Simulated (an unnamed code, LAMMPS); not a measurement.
# Charge trapping in amorphous ZrO2 (84 atoms), part 2 of 4

Does an extra electron or hole in amorphous ZrO2 (84 atoms) stay spread out, or do the atoms trap it?

unnamed code; Kohn-Sham DFT, PBE, PAW (set soft_2), plane waves.

The cell: 28 Zr and 56 O. The quench rate of 50 K/ps is orders of magnitude faster than experiment. The network of bonds at the start is that of the classical potential that made the cell. Sampling is at Γ alone, for a cell whose shortest periodic width is 10 Å.

So far. Step 2 (Single point at the start): The r.m.s. force at the start is 0.36 eV/Å. Step 3 (Relaxation): The relaxation converged after 8 steps, 1.82 eV below its start, with a largest force component of 0.038 eV/Å.

## Step 4: Single point at the relaxed geometry

One more single point at the end of the walk gives the fuller output and checks the residual forces.

input.yaml

```yaml
crystal:
  lattice:
    - [10.3283, 0.0, 0.0]
    - [0.0, 10.3283, 0.0]
    - [0.0, 0.0, 10.3283]
  atoms:
    - { symbol: Zr, position: [0.82325, 0.6182, 0.72736] }
    - { symbol: Zr, position: [0.80195, 0.29292, 0.74248] }
    - { symbol: Zr, position: [0.39843, 0.14975, 0.76799] }
    - { symbol: Zr, position: [0.23293, 0.70465, 0.91041] }
    - { symbol: Zr, position: [0.01044, 0.47862, 0.14419] }
    - { symbol: Zr, position: [0.48567, 0.16248, 0.1405] }
    [... 72 atom lines left out ...]
    - { symbol: O, position: [0.85816, 0.57175, 0.245] }
    - { symbol: O, position: [0.7312, 0.30301, 0.26689] }
    - { symbol: O, position: [0.39277, 0.11175, 0.5606] }
    - { symbol: O, position: [0.74512, 0.29971, 0.54234] }
    - { symbol: O, position: [0.02467, 0.13151, 0.03552] }
    - { symbol: O, position: [0.50354, 0.35239, 0.11023] }
kpoints:
  mp_grid: { grid: [1, 1, 1] }
hamiltonian:
  xc: pbe
scf:
  occupations: { method: fixed }
output:
  forces: true
  stress: true
  populations: true
  dos:
    method: { smearing: { sigma: 0.15 } }
    de: 0.1
    projected: { site_lists: { O: [O], Zr: [Zr] } }
  eigenvalues: true
  write_density: true
  write_potential: true
  volumetric_format: npy
  elf: true
```

Run with:

```bash
> dft run input.yaml --threads 4 --pin off --max-ram 8192MiB --backend cpu --events-out ev --progress --plain --runs-dir out
```

Numbers of over 12 decimals in the logs are rounded to 6 here.

Log:

```text
[...]
Crystal: 84 atoms, lattice volume = 1101.759 Å³
Basis set: ecut = 420 eV, 21559 PW (Γ), exchange–correlation on 144×144×144 points (8 copies of the dense FFT grid, shifted against one another)
Bands: 420, of which v1, the nominal top of the filled ones, is band 336 counted from 1 (335 counted from 0)
Symmetry: 1 space group operations
[...]
k-points: 1
[...]
SCF iter   1: F=—  HF=-149059.185752 eV  |F-HF|=—  |Δ(HF+E_count)|=         —  Δρ=4.01e-3  dr2=1.27e-1  ethr=1.77e-3  ⟨swp⟩=4.0  Hψ=1358  notcnv=0  defer=82
[...]
SCF iter   9: F=-149059.183039 eV  HF=-149059.183039 eV  |F-HF|=1.09e-7  |Δ(HF+E_count)|=   4.38e-7  Δρ=2.38e-6  dr2=9.63e-8  ethr=1.49e-11  ⟨swp⟩=15.0  Hψ=3273  notcnv=0
SCF 1 converged in 9 iterations: F = -149059.183039 eV  dr2 = 9.63e-8
[...]
SCF converged after 9 iterations
Free energy (F): -149059.183039 eV
[...]
Internal energy: -149059.183039 eV  (E = F + TS)
E sigma→0 (E₀):  -149059.183039 eV
Fermi energy:    8.783647 eV
[...]
--- Forces (eV/Å), atoms counted from 1 ---
  atom   1  Zr     0.00871289     0.01445334     0.01211641
  atom   2  Zr    -0.02090013     0.00332250    -0.00478518
  atom   3  Zr    -0.00327065    -0.00756445     0.00388893
  atom   4  Zr     0.00395887    -0.00489171     0.02126473
  atom   5  Zr    -0.00707732     0.00340750     0.00771979
  atom   6  Zr     0.00078775    -0.00111143    -0.00149593
  atom   7  Zr    -0.01188170    -0.00683661    -0.00937711
  atom   8  Zr    -0.01084650     0.00172509    -0.00843972
  atom   9  Zr     0.00329306     0.00507768    -0.00704814
  atom  10  Zr     0.01158017     0.01075721    -0.00715524
  atom  11  Zr    -0.00741861    -0.02593962     0.00480352
  atom  12  Zr     0.00447655     0.00439764     0.00470775
  atom  13  Zr     0.00993000    -0.00047445    -0.00651997
  atom  14  Zr    -0.00063750     0.00448516     0.00416052
[...]
atom  83  O      0.00228899    -0.00167621    -0.00213864
  atom  84  O     -0.01057276    -0.00445872     0.00694515
  max |Σ_I F_I| component: 3.16e-5 eV/Å
--- Stress (GPa, compression-positive) ---
       -5.041896      -1.142513       0.281732
       -1.142513      -2.423101      -0.330183
        0.281732      -0.330183      -1.636048
  P = ⅓ Tr σ = -3.0337 GPa (-30.337 kbar)
--- Band table (eV) ---
[...]
--- Löwdin populations: 84 sites ---
  site symbol       q [e]
     0     Zr     10.5167
     1     Zr     10.5339
     2     Zr     10.5629
[...]
83      O      6.6804
  spilling = 0.004352 (of n_electrons = 672.000000)
```

Elapsed: 14 s, on 4 threads of Intel Xeon 6975P-C (Granite Rapids), shared host; peak memory 1.6 GiB; 48 s of CPU time.

Read from the output:

```
free energy                                      : -149059.1830 eV
free energy per atom                             : -1774.5141 eV/atom
SCF cycles                                       : 9
pressure                                         : -3.034 GPa
r.m.s. force component                           : 0.00816 eV/Å
longest force                                    : 0.04353 eV/Å
Fermi energy                                     : 8.784 eV
gap (highest filled to lowest empty level) : 3.651 eV
spilling of the projection                       : 0.004352
```

Löwdin charges by element and coordination (they lack the spilled electrons, 0.035 e an atom on average):

| element | coordination | atoms | mean charge (e) | spread | least | most |
| --- | --- | --- | --- | --- | --- | --- |
| O | all | 56 | -0.677 | 0.0288 | -0.743 | -0.616 |
| O | 2 | 3 | -0.668 | 0.024 | -0.696 | -0.637 |
| O | 3 | 47 | -0.674 | 0.0268 | -0.725 | -0.616 |
| O | 4 | 6 | -0.708 | 0.0277 | -0.743 | -0.666 |
| Zr | all | 28 | 1.46 | 0.0285 | 1.40 | 1.52 |
| Zr | 5 | 2 | 1.47 | 0.0125 | 1.46 | 1.48 |
| Zr | 6 | 21 | 1.46 | 0.0286 | 1.42 | 1.52 |
| Zr | 7 | 5 | 1.45 | 0.0311 | 1.40 | 1.49 |

Density of states as counts of states in windows of 1 eV (from the Fermi level), total and the larger projections:

| from (eV) | to (eV) | total | O p | Zr d |
| --- | --- | --- | --- | --- |
| -14 | -5 | 0.0 | 0.0 | 0.0 |
| -5 | -4 | 30.6 | 20.7 | 8.2 |
| -4 | -3 | 78.4 | 56.0 | 19.0 |
| -3 | -2 | 74.0 | 58.4 | 12.0 |
| -2 | -1 | 82.3 | 71.5 | 7.7 |
| -1 | 0 | 69.1 | 63.8 | 3.6 |
| 0 | 1 | 1.7 | 1.6 | 0.1 |
| 1 | 3 | 0.0 | 0.0 | 0.0 |
| 3 | 4 | 17.0 | 1.7 | 14.4 |
| 4 | 5 | 67.7 | 7.6 | 56.2 |

With fixed occupations the program's Fermi level is the highest filled level; weight inside the gap is the broadening of levels at its edges.

Between -26 and -14 eV lie 224 more states.

The stored curve holds about 560 of the 672 electrons; the rest, give or take the few that broadening carries across the Fermi level, lie in deeper levels below its range.

The levels nearest the highest filled one (over half full), pooled over k-points and spins:

| level less the highest filled one (eV) | occupation |
| --- | --- |
| -0.222 | 2 |
| -0.167 | 2 |
| -0.126 | 2 |
| -0.109 | 2 |
| -0.0913 | 2 |
| 0 | 2 |
| 3.65 | 0 |
| 3.75 | 0 |
| 3.79 | 0 |
| 3.85 | 0 |
| 3.90 | 0 |
| 3.92 | 0 |

ELF in the bc plane at fractional x = 0.486, with atoms of Zr and O within 0.2 Å of it. It is the smooth field of the valence electrons, not physical close to the nuclei.

Ten even steps from '0' (0.02) to '9' (0.82), each cell a mean:
```
59869950001000011000002576400
59868951000011111100014787410
16898620000478731000002455200
21232100001797882000000111012
85124311321685782231025752168
98436426873389845885169996389
99412259998323269898269797389
86200169999400498689338984158
21121136886200489997212431013
01464111221000035652147887300
14664245302443002331279789610
02442489626998328997369789400
10110378549889549549537995244
41244333259779538779402331488
32899851049999414775100000366
15975984015664101221000013332
04987984000110025763100158873
11577531000000036874100389996
10135641145420014552000169996
00697894499973001110254215774
01893485697995000001699720221
00488983797994000101799830000
12234521699972001100366410000
47997410267520000000001123200
```
Columns run along b (10.3 Å), rows up along c (10.3 Å). Atoms in or near the plane, at fractional coordinates: Zr at (0.16, 0.14), Zr at (0.46, 0.82), Zr at (0.61, 0.46), O at (0.41, 0.44), O at (0.11, 0.95), O at (0.60, 0.68), O at (0.81, 0.53), O at (0.14, 0.33), O at (0.35, 0.11).

Electrostatic potential energy in the bc plane at fractional x = 0.486, with atoms of Zr and O within 0.2 Å of it. With pseudopotentials it is smooth inside the atoms' cores, unlike the true potential.

Ten even steps from '_' (-50 eV) to '@' (15 eV), each cell a mean:
```
@@%%--..--%%@@@@@@@@@@@@@@@@@@@@@@@@@@@@@@@@@@@@@@@@@@@@@@
@@%%--..--%%@@@@@@@@@@%%%%##%%%%@@@@@@@@@@@@@@@@@@@@@@@@@@
@@@@##**##@@@@@@@@@@%%##++--==**%%@@@@@@@@@@@@@@@@@@@@@@@@
@@@@@@%%%%%%%%@@@@@@%%++______--##%%@@@@@@@@%%%%%%@@@@@@@@
%%@@%%##**##%%@@@@@@%%==______::##%%@@@@%%##**++++##%%@@@@
==##%%##****%%%%%%%%%%**--..::++##%%@@@@%%++..__..++%%%%++
++##%%######%%**==++%%%%########++--==%%%%++______==##%%++
%%@@@@@@%%%%%%##++**@@@@@@@@@@%%--..--##%%**--..--**%%@@@@
@@@@@@@@@@@@@@@@%%@@@@@@@@@@@@@@**==**@@@@%%######%%@@@@@@
@@@@@@@@@@%%%%%%%%@@@@@@@@@@@@@@@@%%%%@@@@@@%%**##@@@@@@@@
@@@@@@@@%%##****##%%@@@@@@@@@@%%####**##%%%%++::--##@@@@@@
@@@@@@@@%%**----++##%%%%%%@@@@##==....--##%%++::--##%%%%%%
##%%@@@@%%**==--++##**----**%%**..______++%%%%####%%##****
**%%@@@@%%%%##**##%%++::::++%%**::____..**%%@@@@@@%%**==++
##%%%%**++##%%%%@@@@%%####%%@@%%**==--++%%@@@@@@@@%%**++++
%%@@**::..==%%@@@@@@@@@@@@@@@@@@%%%%%%%%@@@@@@@@@@%%%%####
@@@@##--::++@@@@@@@@@@@@@@@@@@@@@@@@@@@@@@@@@@@@@@%%##%%@@
@@@@@@%%##%%%%@@@@@@@@@@@@@@@@@@@@@@@@@@@@@@@@@@@@##++##@@
@@@@%%**====**%%@@@@@@@@@@@@@@@@@@@@@@@@@@%%%%@@@@%%##@@@@
@@%%**::____::**%%%%##%%@@@@@@@@@@@@@@%%##****##%%@@@@@@@@
@@%%++________++##==::==%%@@@@@@@@@@@@%%++--::==##@@@@@@@@
@@%%**--____--####--::==%%@@@@@@@@@@@@##++::::==##%%@@@@@@
@@@@%%##****##%%@@##**##@@@@@@@@@@@@@@%%##++++**%%@@@@@@@@
@@@@%%**##%%@@@@@@@@@@@@@@@@@@@@@@@@@@@@%%%%%%%%@@@@@@@@@@
```
Columns run along b (10.3 Å; values clipped at the 3rd and 97th percentile), rows up along c (10.3 Å). Atoms in or near the plane, at fractional coordinates: Zr at (0.16, 0.14), Zr at (0.46, 0.82), Zr at (0.61, 0.46), O at (0.41, 0.44), O at (0.11, 0.95), O at (0.60, 0.68), O at (0.81, 0.53), O at (0.14, 0.33), O at (0.35, 0.11).

The highest filled and lowest empty levels differ by 3.65 eV (at Γ alone); a semilocal functional tends to put such gaps too low. In a disordered cell it changes from sample to sample, and tail or defect levels can set it. Mean Löwdin charges: O -0.68, Zr +1.46 e (they miss 0.44 % of the electrons, so they add up to more than the cell's charge). The largest share in the top eV of filled states is O p (93 % of the projected weight), and in the lowest eV of empty states Zr d (86 % of the projected weight).

## Step 5: An extra electron, atoms held

The electron count changes by one with the atoms held: a vertical process, on a uniform background, with spin and a narrow Fermi–Dirac smearing. Its energy against the neutral cell hangs on the program's zero of potential.

input.yaml

```yaml
crystal:
  lattice:
    - [10.3283, 0.0, 0.0]
    - [0.0, 10.3283, 0.0]
    - [0.0, 0.0, 10.3283]
  atoms:
    [... the 84 atom lines of step 4 ...]
total_charge: -1
kpoints:
  mp_grid: { grid: [1, 1, 1] }
hamiltonian:
  xc: pbe
scf:
  occupations: { method: fermi_dirac, width: 0.01 }
  lower_state_search: "off"
output:
  forces: true
  stress: true
  populations: true
  dos:
    method: { smearing: { sigma: 0.08 } }
    de: 0.1
    projected: { site_lists: { O: [O], Zr: [Zr] } }
  eigenvalues: true
  write_density: true
  write_potential: true
  volumetric_format: npy
magnetization:
  spin_polarized: true
  initial_magnetization: 1
```

Log:

```text
[...]
Crystal: 84 atoms, lattice volume = 1101.759 Å³
Basis set: ecut = 420 eV, 21559 PW (Γ), exchange–correlation on 144×144×144 points (8 copies of the dense FFT grid, shifted against one another)
Bands: 421, of which v1, the nominal top of the filled ones, is band 337 counted from 1 (336 counted from 0)
Symmetry: 1 space group operations
[...]
k-points: 1
[...]
Starting moments: Σ|m| = 1 μB on 84 of 84 sites
[...]
SCF iter   1: F=—  HF=-149051.874284 eV  |F-HF|=—  |Δ(HF+E_count)|=         —  Δρ=2.65e-2 (↑2.59e-2 ↓2.65e-2)  dr2=3.45e1  dr2_m=2.49e-2  M=1.000 μB ∫|m|=1.027 μB  β_m=1.00  ethr=3.10e-3  ⟨swp⟩=4.0  Hψ=3002  notcnv=0  defer=42
[...]
spin=Collinear: Resta preconditioning applied to the charge; magnetization (m = ρ↑ − ρ↓) channel mixes plain (no charge-response kernel on spin).
SCF iter   2: F=—  HF=-149048.707419 eV  |F-HF|=—  |Δ(HF+E_count)|=         —  Δρ=1.92e-2 (↑1.91e-2 ↓1.92e-2)  dr2=1.74e1  dr2_m=2.21e-3  M=0.967 μB ∫|m|=1.033 μB  β_m=0.30  ethr=3.10e-3  ⟨swp⟩=2.0  Hψ=995  notcnv=0  defer=142
[...]
SCF iter   7: F=—  HF=-149046.711602 eV  |F-HF|=—  |Δ(HF+E_count)|=   5.69e-2  Δρ=7.25e-4 (↑7.07e-4 ↓7.25e-4)  dr2=1.58e-2  dr2_m=1.55e-3  M=0.995 μB ∫|m|=1.084 μB  β_m=0.30  ethr=1.34e-5  ⟨swp⟩=4.0  Hψ=1114  notcnv=0  defer=135
[...]
spin-set hold released at iteration 7 (site moments contracting): the magnetisation degrees of freedom join the quasi-Newton model from the next iteration; the mixer history was flushed
SCF iter   8: F=—  HF=-149046.719020 eV  |F-HF|=—  |Δ(HF+E_count)|=   7.42e-3  Δρ=6.67e-4 (↑6.67e-4 ↓5.60e-4)  dr2=1.28e-2  dr2_m=1.53e-3  M=0.997 μB ∫|m|=1.093 μB  β_m=0.65  ethr=2.34e-6  ⟨swp⟩=2.0  Hψ=731  notcnv=0  defer=135
SCF iter   9: F=—  HF=-149046.728954 eV  |F-HF|=—  |Δ(HF+E_count)|=   9.93e-3  Δρ=3.90e-4 (↑3.90e-4 ↓2.99e-4)  dr2=5.86e-3  dr2_m=4.75e-4  M=0.998 μB ∫|m|=1.105 μB  β_m=0.82  ethr=1.90e-6  ⟨swp⟩=3.0  Hψ=1298  notcnv=0  defer=135
[...]
SCF iter  16: F=—  HF=-149046.738246 eV  |F-HF|=—  |Δ(HF+E_count)|=   1.20e-7  Δρ=3.15e-6 (↑3.15e-6 ↓2.90e-6)  dr2=4.32e-7  dr2_m=2.97e-9  M=0.997 μB ∫|m|=1.119 μB  β_m=0.72  ethr=1.02e-10  ⟨swp⟩=2.0  Hψ=1150  notcnv=0  defer=135
SCF iter  17: F=-149046.738246 eV  HF=-149046.738246 eV  |F-HF|=1.36e-8  |Δ(HF+E_count)|=   6.96e-9  Δρ=6.56e-7 (↑6.56e-7 ↓5.85e-7)  dr2=2.52e-8  dr2_m=3.59e-10  M=0.997 μB ∫|m|=1.119 μB  ethr=1.49e-11  ⟨swp⟩=15.0  Hψ=5945  notcnv=0
SCF 1 converged in 17 iterations: F = -149046.738246 eV  dr2 = 2.52e-8
[...]
SCF converged after 17 iterations
Magnetization: 0.9968 μB (336.9984 up, 336.0016 down)
Absolute magnetization: 1.1277 μB (∫|ρ↑−ρ↓|, with the PAW one-centre terms)
[...]
Per-site moments (μB) at R_I (Å): [(0.027702, 0.835564), (0.00657521, 0.866095), (0.00422362, 0.840060), (0.00641135, 0.825453), (0.0098425, 0.848535), [...]
Free energy (F): -149046.738246 eV
[...]
Internal energy: -149046.735703 eV  (E = F + TS)
E sigma→0 (E₀):  -149046.736975 eV
Entropy (-TS):   -0.002543 eV (-0.030 meV/atom)
Fermi energy:    12.486536 eV
[...]
Σ components = -149046.738246   (vs F -149046.738246, Δ=0.00e0)
--- Forces (eV/Å), atoms counted from 1 ---
  atom   1  Zr    -0.26173257     0.20375958     0.08174780
  atom   2  Zr    -0.03131215     0.11681832     0.04962548
  atom   3  Zr     0.13282571    -0.10607556    -0.03207867
  atom   4  Zr     0.14885294    -0.10241224    -0.15447297
[...]
atom  84  O      0.14505796     0.21807278     0.08415003
  max |Σ_I F_I| component: 5.11e-5 eV/Å
--- Stress (GPa, compression-positive) ---
       -5.238713      -1.037651       0.286501
       -1.037651      -2.697296      -0.187522
        0.286501      -0.187522      -1.709004
  P = ⅓ Tr σ = -3.2150 GPa (-32.150 kbar)
--- Band table (eV) ---
[...]
--- Löwdin populations: 84 sites ---
  site symbol       q [e]    m [muB]
     0     Zr     10.5598     0.0817
     1     Zr     10.5526     0.0149
     2     Zr     10.5797     0.0110
[...]
83      O      6.6863     0.0044
  spilling = 0.004370 (of n_electrons = 673.000000)
```

The job ended after 29 s (4 threads; peak memory 2.6 GiB).

An extra electron, atoms held: the energy stands 12.4 eV above that of the reference, with a moment of 1.00 μB.

The levels nearest the highest filled one (over half full), pooled over k-points and spins:

| level less the highest filled one (eV) | occupation |
| --- | --- |
| -3.75 | 1 |
| -3.66 | 1 |
| -3.66 | 1 |
| 0 | 0.973 |
| 0.0724 | 0.025 |
| 0.100 | 0.002 |
| 0.139 | 0 |
| 0.161 | 0 |

Spin density in the bc plane at fractional x = 0.486, with atoms of Zr and O within 0.2 Å of it.

Ten even steps from '_' (-0.003 e/Å³) to '@' (0.052 e/Å³), each cell a mean:
```
__________________________________________________________
__________________________....____________________________
________________________..--::____________________________
____________________......::................______________
____________________..::::..__..............____..________
..____________________....__________________..::....______
....____________________________________..--**--%%@@--____
______________________________________....==++..@@@@==..__
________________________________________......__::--..____
________________________________......____________________
________________________________..::::..__________________
________________________________..::--::__________________
________________________________......____________________
________________________________......______________..____
__________________________________....____________________
__________________________________....____________________
__________________________________________________________
__________________________________________________________
__________________________________________________________
______....________________________________....____________
______........____________________________________________
__________....____....____________________________________
__________________________________________________________
__________________________________________________________
```
Columns run along b (10.3 Å), rows up along c (10.3 Å). Atoms in or near the plane, at fractional coordinates: Zr at (0.16, 0.14), Zr at (0.46, 0.82), Zr at (0.61, 0.46), O at (0.41, 0.44), O at (0.11, 0.95), O at (0.60, 0.68), O at (0.81, 0.53), O at (0.14, 0.33), O at (0.35, 0.11).

(Part 2 of 4 ends here.)

[Logs are printed without paths, hosts, clocks, repeated set-up lines and the standing remarks that a program may print on its own settings, such as how far it seeks lower states.]

[Hosts, paths, dates, database ids (printed as entryN), source tags and the programs' standing remarks are cut or masked in the printed files.]
